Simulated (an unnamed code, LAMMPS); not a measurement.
# A ladder of settings on liquid mixture of hexane and H2O at 300 K (232 atoms), part 4 of 4

Aim: see how far forces, energy, pressure and gap of liquid mixture of hexane and H2O at 300 K (232 atoms) move when the settings change, and what each change costs. A setting counts as converged where the r.m.s. difference of forces stays under 1 % of the r.m.s. force.

unnamed code; Kohn-Sham DFT, PBE+D4, PAW (set soft_2), plane waves.

The cell: 66 C, 162 H and 4 O. The network of contacts between molecules at the start is that of the classical potential that made the cell. The density was typed from a rule of thumb and may lie off the real one at this temperature. Only the Γ point is sampled in the main run, in a cell whose shortest periodic width is 14 Å.

So far. Step 10 (Support functions high): Forces differ from the reference by 6.5 meV/Å r.m.s., 0.73 % of their size, within a tolerance of 1 %; the energy by -3.5 meV/atom and the pressure by -0.035 GPa. It took 3.9 min and 17 cycles; the reference's time can't be set against it, since the two runs asked for unlike analyses. Step 11 (Cutoff 600 eV): Forces differ from the reference by 5.7 meV/Å r.m.s., 0.64 % of their size, within a tolerance of 1 %; the energy by -2.8 meV/atom and the pressure by -0.027 GPa.

### 13. What the reference run shows

With the settings judged, the reference run is read for its physics.

Length of the force by element:

| element | coordination | atoms | mean length of the force (eV/Å) | spread | least | most |
| --- | --- | --- | --- | --- | --- | --- |
| C | all | 66 | 1.96 | 0.757 | 0.505 | 3.78 |
| H | all | 162 | 1.06 | 0.682 | 0.0611 | 4.03 |
| O | all | 4 | 0.957 | 0.161 | 0.728 | 1.15 |

Löwdin charges by element (they lack the spilled electrons, 0.025 e an atom on average):

| element | coordination | atoms | mean charge (e) | spread | least | most |
| --- | --- | --- | --- | --- | --- | --- |
| C | all | 66 | -0.328 | 0.0949 | -0.500 | -0.228 |
| H | all | 162 | 0.187 | 0.0509 | 0.127 | 0.414 |
| O | all | 4 | -0.698 | 0.0233 | -0.735 | -0.672 |

States in the cell by windows of 1 eV, zero at the Fermi level; the larger projections on atomic orbitals stand beside the total:

| from (eV) | to (eV) | total | C p | H s | C s | O p |
| --- | --- | --- | --- | --- | --- | --- |
| -10 | -9 | 10.7 | 2.4 | 3.2 | 4.9 | 0.0 |
| -9 | -8 | 13.4 | 3.1 | 4.2 | 5.9 | 0.0 |
| -8 | -7 | 37.3 | 11.6 | 12.8 | 11.8 | 0.3 |
| -7 | -6 | 10.7 | 1.8 | 3.4 | 1.5 | 3.8 |
| -6 | -5 | 15.5 | 9.4 | 4.2 | 0.1 | 1.4 |
| -5 | -4 | 43.8 | 31.2 | 11.2 | 0.4 | 0.0 |
| -4 | -3 | 50.1 | 34.3 | 12.9 | 0.4 | 1.5 |
| -3 | -2 | 51.9 | 33.1 | 14.1 | 0.5 | 3.4 |
| -2 | -1 | 76.7 | 46.2 | 27.1 | 0.5 | 2.2 |
| -1 | 0 | 63.5 | 36.4 | 19.3 | 0.4 | 7.0 |
| 0 | 1 | 2.5 | 1.9 | 0.3 | 0.0 | 0.4 |
| 1 | 5 | 0.0 | 0.0 | 0.0 | 0.0 | 0.0 |

With fixed occupations the program's Fermi level is the highest filled level; weight inside the gap is the broadening of levels at its edges.

Between -19 and -10 eV lie 74 more states.

The levels nearest the highest filled one (over half full), pooled over k-points and spins:

| level less the highest filled one (eV) | occupation |
| --- | --- |
| -0.274 | 2 |
| -0.242 | 2 |
| -0.162 | 2 |
| -0.101 | 2 |
| -0.0766 | 2 |
| 0 | 2 |
| 5.20 | 0 |
| 5.74 | 0 |
| 5.76 | 0 |
| 5.84 | 0 |
| 5.93 | 0 |
| 5.98 | 0 |

Valence density in the ac plane at fractional y = 0.137, with atoms of H and C and O within 0.2 Å of it. It is the smooth field of the valence electrons, not physical close to the nuclei.

Ten steps, logarithmic in the rise over the least value, from '0' (0.0 e/Å³) to '9' (5.3 e/Å³), each cell a mean:
```
000001111124677653100000000000000111211
100011211024675543100123211000001345653
100011100012443211001357642100113588863
100000000000101000002589974210113689752
000000000000000000002479876322344455421
000000000000000000001234444346665221100
000000000001111111100001111357764210000
000000000013543332100000000245542100000
000000000125777654210000000011111100000
110000000124577764200000000000011111001
432100000123567643100000000000001111123
442100000235676531000000000000000011123
221000001235676431000000000000000122222
222210001124554321001111000000001355432
566521012444432110000110001000002366544
677531125665554210000000112221001233345
665311023555566310000012345652100011245
764210001222333210000135666652100012467
776310000000011100000247765432100013577
666420000001112331100123444443100012345
233210000123345663100001134664210000112
000000001245667763100000024664200000000
000001111134677642100000012332100000000
000001111123577642100000000000000000000
```
Columns run along a (13.6 Å), rows up along c (13.6 Å). Atoms in or near the plane, at fractional coordinates: H at (0.70, 0.29), H at (0.59, 0.22), H at (0.71, 0.10), C at (0.98, 0.23), H at (0.05, 0.18), H at (0.88, 0.40), C at (0.37, 0.60), H at (0.30, 0.64), H at (0.23, 0.33), H at (0.40, 0.12), H at (0.80, 0.77), H at (0.94, 0.90), O at (0.60, 0.83), H at (0.66, 0.79).

Electrostatic potential energy in the ac plane at fractional y = 0.137, with atoms of H and C and O within 0.2 Å of it. With pseudopotentials it is smooth inside the atoms' cores, unlike the true potential.

Ten even steps from '0' (-31 eV) to '9' (4 eV), each cell a mean:
```
999999999998400488999999999999999999888
899999999998236888999988999999999987427
899999999999789999999964689999999721037
999999999999999999999800048899999711389
999999999999999999999940102789866888999
999999999999999999999999966886512899999
999999999999999999999999999984468999999
999999999997688999999999999998899999999
999999999995122269999999999999999999999
999999999998700049999999999999999999999
779999999999743489999999999999999999998
779999999997201799999999999999999999998
999999999997313799999999999999999999999
999999999998888999999999999999999845889
764799999888899999999999999999999823888
102799995256688999999999999999999999986
437899998687842799999999987149999999986
158999999999988999999986655469999999841
025899999999999999999960355899999999810
632799999999999889999998888889999999875
988999999998988338999999998658999999999
999999999976621168999999999327999999999
999999999998600289999999999989999999999
999999999998621689999999999999999999999
```
Columns run along a (13.6 Å; values clipped at the 3rd and 97th percentile), rows up along c (13.6 Å). Atoms in or near the plane, at fractional coordinates: H at (0.70, 0.29), H at (0.59, 0.22), H at (0.71, 0.10), C at (0.98, 0.23), H at (0.05, 0.18), H at (0.88, 0.40), C at (0.37, 0.60), H at (0.30, 0.64), H at (0.23, 0.33), H at (0.40, 0.12), H at (0.80, 0.77), H at (0.94, 0.90), O at (0.60, 0.83), H at (0.66, 0.79).

Mean Löwdin charges: C -0.33, H +0.19, O -0.70 e (they miss 1.3 % of the electrons, so they add up to more than the cell's charge). The largest share in the top eV of filled states is C p (58 % of the projected weight), and in the lowest eV of empty states H s (62 % of the projected weight).

### 14. Distances and neighbours

Bonds and neighbours are counted at the geometry of the runs.

Density 0.676 g/cm³, 10.8 Å³ an atom.

Pair distribution functions g(r), in bins of 0.2 Å:

| r (Å) | total | H-H | H-C | H-O | C-C | C-O | O-O |
| --- | --- | --- | --- | --- | --- | --- | --- |
| 0.90 | 0.20 | 0.00 | 0.00 | 8.10 | 0.00 | 0.00 | 0.00 |
| 1.10 | 4.92 | 0.00 | 12.16 | 4.39 | 0.00 | 0.00 | 0.00 |
| 1.30 | 0.00 | 0.00 | 0.00 | 0.00 | 0.00 | 0.00 | 0.00 |
| 1.50 | 0.87 | 0.00 | 0.00 | 0.00 | 10.81 | 0.00 | 0.00 |
| 1.70 | 1.07 | 2.15 | 0.00 | 0.97 | 0.00 | 0.00 | 0.00 |
| 1.90 | 0.35 | 0.67 | 0.02 | 0.46 | 0.00 | 0.00 | 0.00 |
| 2.10 | 1.73 | 0.23 | 4.06 | 0.00 | 0.00 | 0.00 | 0.00 |
| 2.30 | 0.93 | 1.20 | 0.82 | 0.28 | 0.08 | 0.00 | 0.00 |
| 2.50 | 1.30 | 1.98 | 0.25 | 0.00 | 2.91 | 0.00 | 0.00 |
| 2.70 | 1.00 | 0.96 | 1.25 | 0.21 | 0.20 | 0.00 | 49.15 |
| 2.90 | 0.90 | 1.03 | 0.93 | 1.08 | 0.06 | 0.00 | 0.00 |
| 3.10 | 0.83 | 1.25 | 0.47 | 1.11 | 0.14 | 0.00 | 0.00 |
| 3.30 | 0.65 | 0.77 | 0.58 | 0.72 | 0.21 | 0.00 | 11.60 |
| 3.50 | 0.76 | 0.75 | 0.89 | 1.14 | 0.15 | 0.61 | 0.00 |
| 3.70 | 0.73 | 0.79 | 0.64 | 1.24 | 0.63 | 0.55 | 0.00 |
| 3.90 | 0.85 | 0.82 | 0.79 | 0.91 | 1.13 | 1.73 | 0.00 |
| 4.10 | 0.92 | 0.88 | 1.06 | 1.01 | 0.49 | 0.23 | 15.40 |
| 4.30 | 0.98 | 0.99 | 0.99 | 0.83 | 0.85 | 1.01 | 0.00 |
| 4.50 | 1.04 | 1.02 | 1.04 | 0.77 | 1.11 | 1.50 | 0.00 |
| 4.70 | 1.12 | 1.17 | 1.06 | 1.10 | 1.23 | 0.52 | 0.00 |
| 4.90 | 1.05 | 1.00 | 1.04 | 1.23 | 1.37 | 0.62 | 0.00 |
| 5.10 | 1.03 | 1.03 | 0.99 | 1.18 | 1.10 | 1.75 | 0.00 |
| 5.30 | 1.10 | 1.06 | 1.16 | 0.71 | 1.12 | 0.95 | 0.00 |
| 5.50 | 1.01 | 0.98 | 0.95 | 0.91 | 1.55 | 0.63 | 0.00 |
| 5.70 | 1.06 | 1.04 | 1.09 | 0.94 | 1.11 | 1.40 | 0.00 |
| 5.90 | 1.04 | 0.99 | 1.08 | 1.14 | 1.04 | 0.87 | 0.00 |
| 6.10 | 1.06 | 0.98 | 1.09 | 1.25 | 1.25 | 1.11 | 0.00 |
| 6.30 | 0.98 | 0.96 | 1.00 | 0.85 | 1.03 | 1.42 | 0.00 |

Bonds by pair of elements; cutoffs follow the first minimum of g(r), held within bounds set by covalent radii, and pairs that aren't listed don't count as bonded:

| pair A-B | cutoff (Å) | bonds | mean length (Å) | spread (Å) | shortest (Å) | B about A | A about B |
| --- | --- | --- | --- | --- | --- | --- | --- |
| H-C | 1.34 | 154 | 1.09 | 0.033 | 1.01 | 0.951 | 2.33 |
| H-O | 1.21 | 8 | 1 | 0 | 1 | 0.049 | 2 |
| C-C | 1.85 | 55 | 1.52 | 0.028 | 1.45 | 1.67 | 1.67 |

How many atoms have how many bonded neighbours:

| element | mean | 1 | 2 | 4 |
| --- | --- | --- | --- | --- |
| C | 4 | 0 | 0 | 66 |
| H | 1 | 162 | 0 | 0 |
| O | 2 | 0 | 4 | 0 |

Bond angles, per cent of each kind in bins of 5°:

| angle (°) | C-C-H | H-C-H | C-C-C |
| --- | --- | --- | --- |
| 95–100 | 0.4 | 4.5 | 0.0 |
| 100–105 | 11.2 | 14.5 | 2.3 |
| 105–110 | 44.6 | 41.8 | 36.4 |
| 110–115 | 38.0 | 34.5 | 50.0 |
| 115–120 | 5.4 | 4.5 | 11.4 |
| 120–125 | 0.4 | 0.0 | 0.0 |

Bond angles (no mean is given where the spread exceeds 20°):

| angle | count | mean (°) | spread (°) |
| --- | --- | --- | --- |
| C-C-H | 242 | 110 | 3.6 |
| H-C-H | 110 | 108 | 4.3 |
| C-C-C | 44 | 111 | 3.4 |
| H-O-H | 4 | 110 | 0 |

By these cutoffs all C atoms have 4, all H atoms have 1 and all O atoms have 2 bonded neighbours. The C-C-H angle averages 110° with a spread of 4°.

A closer look about H176, which bears the longest force: 14 atoms, nearest first, numbered in the order of the input, with positions taken from that point.

| atom | x | y | z | distance (Å) | bonds | Löwdin charge (e) | Fx | Fy | Fz (eV/Å) |
| --- | --- | --- | --- | --- | --- | --- | --- | --- | --- |
| H176 | 0.00 | 0.00 | 0.00 | 0.00 | 1 | 0.21 | -3.95 | -0.61 | 0.54 |
| C165 | 0.96 | 0.17 | -0.23 | 1.01 | 4 | -0.28 | 1.45 | 2.61 | -0.18 |
| H177 | 0.95 | 0.49 | -1.31 | 1.70 | 1 | 0.15 | 0.32 | 0.13 | 0.96 |
| C164 | 1.65 | -1.13 | -0.12 | 2.00 | 4 | -0.26 | 1.72 | 0.00 | 0.27 |
| C166 | 1.39 | 1.31 | 0.77 | 2.06 | 4 | -0.50 | 0.82 | -1.33 | -2.80 |
| H175 | 1.43 | -1.64 | 0.81 | 2.33 | 1 | 0.17 | -0.55 | -0.34 | 0.50 |
| H174 | 1.28 | -1.69 | -0.98 | 2.33 | 1 | 0.18 | 0.31 | -0.69 | -0.04 |
| H39 | -1.39 | 1.99 | -0.05 | 2.42 | 1 | 0.18 | 0.29 | -0.59 | 0.06 |
| H178 | 0.81 | 2.18 | 0.72 | 2.43 | 1 | 0.20 | -1.55 | 1.51 | -0.50 |
| H180 | 1.36 | 1.05 | 1.78 | 2.47 | 1 | 0.20 | 0.23 | -1.00 | 1.86 |
| H179 | 2.36 | 1.65 | 0.46 | 2.92 | 1 | 0.19 | 1.00 | 0.21 | 0.28 |
| H33 | -0.27 | 2.22 | -1.90 | 2.93 | 1 | 0.16 | 0.45 | 0.60 | 0.66 |
| H229 | -1.51 | -2.71 | -1.12 | 3.30 | 1 | 0.41 | -1.16 | 0.67 | -0.68 |
| C163 | 3.17 | -0.91 | -0.17 | 3.30 | 4 | -0.27 | 0.20 | -1.18 | 0.45 |

The column of bonds counts only the pairs H-C within 1.34 Å, H-O within 1.21 Å, C-C within 1.85 Å; other neighbours, such as metal atoms beside each other in a compound, aren't counted, and periodic images can show an atom twice.

### 15. Outcome

```json
{
 "free energy per atom": "-92.4389 eV/atom",
 "pressure": "2.049 GPa",
 "r.m.s. force component": "0.8918 eV/Å",
 "gap (highest filled to lowest empty level)": "5.197 eV",
 "wall time of the 9 DFT runs": "11 min"
}
```

In words: Tightening the reference moves its forces by 0.64 % with a cutoff of 600 eV and 0.047 % with the k-mesh 2×2×2, within the tolerance. Of the other numerical variants, support functions high (0.73 %) and support functions low (0.73 %) stay within 1 % of the reference; cutoff 300 eV (6.7 %) lies over 1 %. Among the changes of functional, dispersion, potentials or spin set against this reference, functional LDA (no dispersion) moves the forces most, by 198 meV/Å r.m.s. (22 %). At 232 atoms the fastest of the runs at a preset level, support functions low, takes roughly 5.2 times the time of plane waves (whose run also made extra analyses, so the like-for-like ratio is larger), in 10 SCF cycles against 9. Differences between support functions and plane waves include what basis error the plane-wave run still has.

In the run with charge +1 (smearing 0.025 eV, spin polarised): the moment of 0.59 μB falls short of a whole electron because smearing spreads the odd electron over both spins. In the reference run: between filled and empty levels lie 5.20 eV (at Γ alone); a semilocal functional tends to put such gaps too low. In a disordered cell it changes from sample to sample and from frame to frame. With the cutoffs above, all C atoms have 4, all H atoms have 1 and all O atoms have 2 bonded neighbours.

What to keep in mind: In the spin-polarised runs the search for a state of lower energy was switched off. The force components of 0.89 eV/Å r.m.s. hold both thermal displacement and the mismatch between the potential that made the cell and DFT, above all in bond lengths inside molecules. The pressure of 2.0 GPa is that of one thermal frame, in which the classical model's bond lengths enter as well as the volume, without the kinetic term and with the strain of bonds inside molecules. Charged cells carry a uniform neutralising background, with no correction for images.

Wall times in the study that this comes from, which may hold more runs than are used here (H81C33O2, 232 atoms), on shared hosts:

| program | run | level | charge | k-mesh | cutoff | hardware | wall time |
| --- | --- | --- | --- | --- | --- | --- | --- |
| unnamed code | SCF and DOS | PBE+D4 | 0 | 1×1×1 | 420 eV | 8 threads of Intel Xeon Platinum 8488C (Sapphire Rapids) | 18 s |
| unnamed code | SCF and DOS | PBE+D4, spin-polarised | +1 | 1×1×1 | 420 eV | 8 threads of Intel Xeon Platinum 8488C (Sapphire Rapids) | 95 s |
| unnamed code | SCF and DOS | r2SCAN+D4 | 0 | 1×1×1 | 500 eV | 8 threads of Intel Xeon Platinum 8488C (Sapphire Rapids) | 40 s |
| unnamed code | SCF and DOS | LDA | 0 | 1×1×1 | 420 eV | 8 threads of Intel Xeon Platinum 8488C (Sapphire Rapids) | 15 s |
| unnamed code | SCF and DOS | PBE+D4 | 0 | 2×2×2 | 420 eV | 8 threads of Intel Xeon Platinum 8488C (Sapphire Rapids) | 2.4 min |
| unnamed code | SCF and DOS (altered settings) | PBE+D4 | 0 | 1×1×1 | 300 eV | 8 threads of Intel Xeon Platinum 8488C (Sapphire Rapids) | 12 s |
| unnamed code | SCF and DOS | PBE+D4, low-accuracy support functions | 0 | 1×1×1 | 420 eV | 8 threads of Intel Xeon Platinum 8488C (Sapphire Rapids) | 94 s |
| unnamed code | SCF and DOS | PBE+D4, high-accuracy support functions | 0 | 1×1×1 | 631 eV | 8 threads of Intel Xeon Platinum 8488C (Sapphire Rapids) | 3.9 min |
| unnamed code | SCF and DOS | PBE+D4 | 0 | 1×1×1 | 600 eV | 8 threads of Intel Xeon Platinum 8488C (Sapphire Rapids) | 25 s |

[Logs are printed without paths, hosts, clocks, repeated set-up lines and the standing remarks that a program may print on its own settings, such as how far it seeks lower states.]

[Hosts, paths, dates, database ids (printed as entryN), source tags and the programs' standing remarks are cut or masked in the printed files.]
